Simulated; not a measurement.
# Effective band structure of PbHgF4 (Hg on 50 % of the Pb sites, one arrangement), part 2 of 2

How much of the parent's band structure survives the second element in PbHgF4 (Hg on 50 % of the Pb sites, one arrangement)?

DFT, PBEsol, plane-wave PAW, default files, scalar-relativistic (the session's first sound run).

So far, gap on the k-mesh (eV): step 3 (effective bands) 1.72.

The structure was built from a prototype and need not be the compound's stable phase.

## Step 4: With spin–orbit coupling

This step: DFT, PBEsol, plane-wave PAW, default files, with spin-orbit coupling.

Spin–orbit coupling splits and shifts levels of heavy atoms, so the bands are solved again with spinors.

The input, input.yaml:

```yaml
crystal:
  lattice:
    - [5.782075, 0.0, 0.0]
    - [0.0, 5.782075, 0.0]
    - [0.0, 0.0, 5.782075]
  atoms:
    - { symbol: Hg, position: [0.0, 0.0, 0.0] }
    - { symbol: Hg, position: [0.5, 0.5, 0.0] }
    - { symbol: Pb, position: [0.5, 0.0, 0.5] }
    - { symbol: Pb, position: [0.0, 0.5, 0.5] }
    - { symbol: F, position: [0.75, 0.75, 0.7626718351] }
    - { symbol: F, position: [0.25, 0.25, 0.7626718351] }
    - { symbol: F, position: [0.25, 0.75, 0.2373281649] }
    - { symbol: F, position: [0.75, 0.25, 0.2373281649] }
    - { symbol: F, position: [0.25, 0.25, 0.2373281649] }
    - { symbol: F, position: [0.75, 0.75, 0.2373281649] }
    - { symbol: F, position: [0.75, 0.25, 0.7626718351] }
    - { symbol: F, position: [0.25, 0.75, 0.7626718351] }
kpoints:
  mp_grid: { grid: [4, 4, 4] }
scf:
  occupations: { method: fermi_dirac, width: 0.02 }
  n_extra_bands: 22
hamiltonian:
  xc: pbesol
  pseudopotentials: { kind: paw_fr }
output:
  forces: true
  stress: true
  eigenstates:
    kpoints:
      - [0.0, 0.0, 0.0]
      - [0.0, 0.1, 0.0]
      - [0.0, 0.2, 0.0]
      - [0.0, 0.3, 0.0]
      - [0.0, 0.4, 0.0]
      - [0.0, 0.5, 0.0]
      # [... 33 more points ...]
      - [0.25, 0.0, 0.0]
      - [0.125, 0.0, 0.0]
    e_range: [-9.0, 7.0]
    unfold: { supercell_matrix: [[-1, 1, 1], [1, -1, 1], [1, 1, -1]] }
magnetization:
  noncollinear: true
  spin_orbit: true
```

Started as:

```console
$ dft run input.yaml --threads 8 --pin off --max-ram 12288MiB --backend cpu --events-out ev --progress --plain --runs-dir out
```

The job ended after 49 s (8 threads of Intel Xeon at 2.80GHz (Skylake/Cascade Lake), shared host; peak memory 3.5 GiB).

This step gave:

* free energy: -57403.9217 eV
* Fermi energy: 6.640 eV
* pressure: -3.235 GPa
* gap on the k-mesh: 1.679 eV

A(k,E), total over k along the path and E. Zero: valence-band maximum.

Ten even steps from '_' (0.0 eV⁻¹) to '@' (10.4 eV⁻¹), each cell a mean:
```
____....________________..________________________....______
________..__________..__________________....____........____
____________......______________________________________....
____........______..............________................____
____________......________________________________________..
__________..______..________________________....________..__
____________________......________________________....______
____________________________________________________________
____________________________________________________________
____________________________________________________________
__________..........______________________........______....
......::..................::::::......::::..............__..
--==++============--::::::::::------==--::::::::::::::::--==
@@##==--::::::::::--====--==++**%%@@%%++--::::::::--====--::
::::::--::..______::..--====--::::::::::==**++++++====::..__
..::::::--==++++++--==----::::::......::..::----::::::--==++
::::::--------------::::::----::::::::::--------------------
............................................................
::::::::::::::::::::::::::::::::::::::::::::::::::::::::::::
____________________........____________................____
____________......______________________________________....
____________________________________________________________
```
Columns: k along the path (Å⁻¹) from 0 to 4.88 (not evenly spaced); rows upwards: E (eV) from -7.85 to 7.27.

Peaks of A(k,E) at the labelled points: for each region the eleven nearest the zero at most, each over 6 % of that point's highest, and the highest may be left out; weight and spread sum the levels within three half widths or 0.3 eV, so near peaks share levels. Peaks of the spectral function, the first 40 of 66 rows:

```tsv
point	weight on	E (eV)	A (1/eV)	weight near the peak	rms spread of levels (eV)
Γ	total	-5.61	6.782	2.116	0.041
Γ	total	-4.63	5.058	1.226	0
Γ	total	-3.91	5.496	2.322	0.088
Γ	total	-3.75	5.596	2.322	0.088
Γ	total	-2.41	7.53	3.308	0.11
Γ	total	-2.05	23.94	7.763	0.071
Γ	total	-1.49	6.892	1.656	0.051
Γ	total	-1.01	3.677	1.657	0.135
Γ	total	-0.73	3.981	1.657	0.135
Γ	total	2.47	1.584	0.392	0
Γ	total	4.67	2.483	0.621	0
X	total	-5.27	6.155	2	0.047
X	total	-4.83	4.317	1	0
X	total	-3.75	13.63	6	0.136
X	total	-3.29	5.389	3	0.127
X	total	-1.67	11.12	3	0.03
X	total	-1.35	8.196	3	0.144
X	total	-0.87	4.376	1	0
X	total	-0.03	4.094	1	0
X	total	3.95	4.1	1	0
X	total	4.37	4.135	1	0
X	total	5.47	3.977	1	0
U	total	-4.09	5.438	3.148	0.187
U	total	-3.79	5.46	2.239	0.142
U	total	-3.37	5.648	1.914	0.067
U	total	-3.25	5.335	2.587	0.154
U	total	-2.91	6.319	1.823	0.045
U	total	-2.13	7.423	1.716	0
U	total	-1.69	7.62	2.37	0.059
U	total	-1.35	5.208	1.141	0
U	total	-0.99	3.916	0.892	0
U	total	-0.09	3.757	0.928	0
U	total	3.65	4.083	1.019	0
K	total	-3.93	5.442	2.747	0.175
K	total	-3.63	3.68	1.711	0.14
K	total	-3.31	8.27	3.042	0.071
K	total	-3.19	7.594	3.042	0.071
K	total	-2.55	2.999	0.833	0.124
K	total	-2.03	7.972	4.211	0.159
K	total	-1.77	7.485	2.984	0.12
```

Edge weights, by row:

```tsv
state (among the solved points)	E (eV)	k1	k2	k3	weight
valence top	0	0.5	0	0	0.25
valence top	0	0.5	0.5	0.5	0.25
valence top	0	0	0	0.5	0.25
valence top	0	0	0.5	0	0.25
conduction bottom	2.368	0.5938	0.6875	0.0938	0.75
conduction bottom	2.368	0.0938	0.1875	0.0938	0.25
```

Levels are drawn here with a half width of 0.08 eV, so heights of A(k,E) don't compare between steps with other widths.

Side by side:

```tsv
quantity	this run	base run	difference
gap on the k-mesh (eV)	1.6791	1.7232	-0.0440
```

The two runs differ clearly in the gap on the k-mesh: 1.68 eV against 1.72 eV.

At this level the gap is 1.68 eV on the k-mesh of the self-consistent run, which can miss the band edges. At -3.2 GPa the cell is away from the equilibrium volume of this level: left free, it would shrink.

## Step 5: Results

| Item | Value |
| --- | --- |
| least gap of the main run, on its meshes and path | 1.72 eV |
| valence top among the solved points | 0.00 eV, weight 0.25 at (0.00, 0.50, 0.00) of the small cell's zone |
| conduction bottom among the solved points | 2.39 eV, weight 0.75 at (0.59, 0.69, 0.09) of the small cell's zone |
| weight of the stored levels near the edges (6 eV each way at most) held by levels of under half a state | 30 %, in 8.8 levels a point |
| strongest listed peak within 13 eV of the zero, at 1486.7 eV | 4.3 eV binding, mostly Hg 5d |
| strongest listed peak within 13 eV of the zero, at 21.2 eV | 1.8 eV binding, mostly F 2p |
| Hg 5d centre of the filled part | -3.96 eV (10.0 states an atom) |

What this shows: In PbHgF4 (Hg on 50 % of the Pb sites, one arrangement), 16 % of the unfolded weight of the stored levels near the edges (6 eV each way at most) lies in levels of weight 0.8 or more, which follow one band of the small cell, and 30 % in levels under 0.5; close or degenerate levels can share a band's weight without a visible splitting, and the cell has a gap of 1.72 eV. At 21.2 eV the valence spectrum has its highest listed peaks within 10.8 eV at 1.4 eV (F 2p), 1.8 eV (F 2p), 2.9 eV (F 2p), 4.2 eV (Hg 5d) and 4.9 eV (Hg 5d). At 1486.7 eV the valence spectrum has its highest listed peaks within 13 eV at 1.1 eV (Hg 5d), 1.3 eV (Hg 5d), 3.1 eV (Hg 5d), 4.3 eV (Hg 5d) and 4.9 eV (Hg 5d), and the deeper Pb 5d line at 14.4 eV is higher still (without the spin–orbit splitting that a measurement shows). The shell named is the one with most of the intensity, cross sections included, not always the one with most states there. With spin-orbit coupling on, the gap moves from 1.72 to 1.68 eV. Semilocal functionals put filled localised shells such as Pb 5d too near the top of the filled states. The spectra rest on a 4×4×4 mesh, so closely spaced maxima can be ripples of the mesh. Semilocal Kohn–Sham gaps are too small. Point labels of the unfolded spectra are those of the small cell's ideal zone; band tables of other cells use their own zones, and a strained cell shifts the points a little. One cell of 12 atoms and one direction of each star were sampled; over many such cells the split levels would merge into broadened bands.

[Logs are printed without paths, hosts, clocks, repeated set-up lines and the standing remarks that a program may print on its own settings, such as how far it seeks lower states.]

[Hosts, paths, dates, database ids (printed as entryN), source tags and the programs' standing remarks are cut or masked in the printed files.]

[Maps of the electrostatic potential energy from the program leave out the sawtooth potential of an applied field or a dipole correction, so their vacuum need not be flat; work functions include it.]
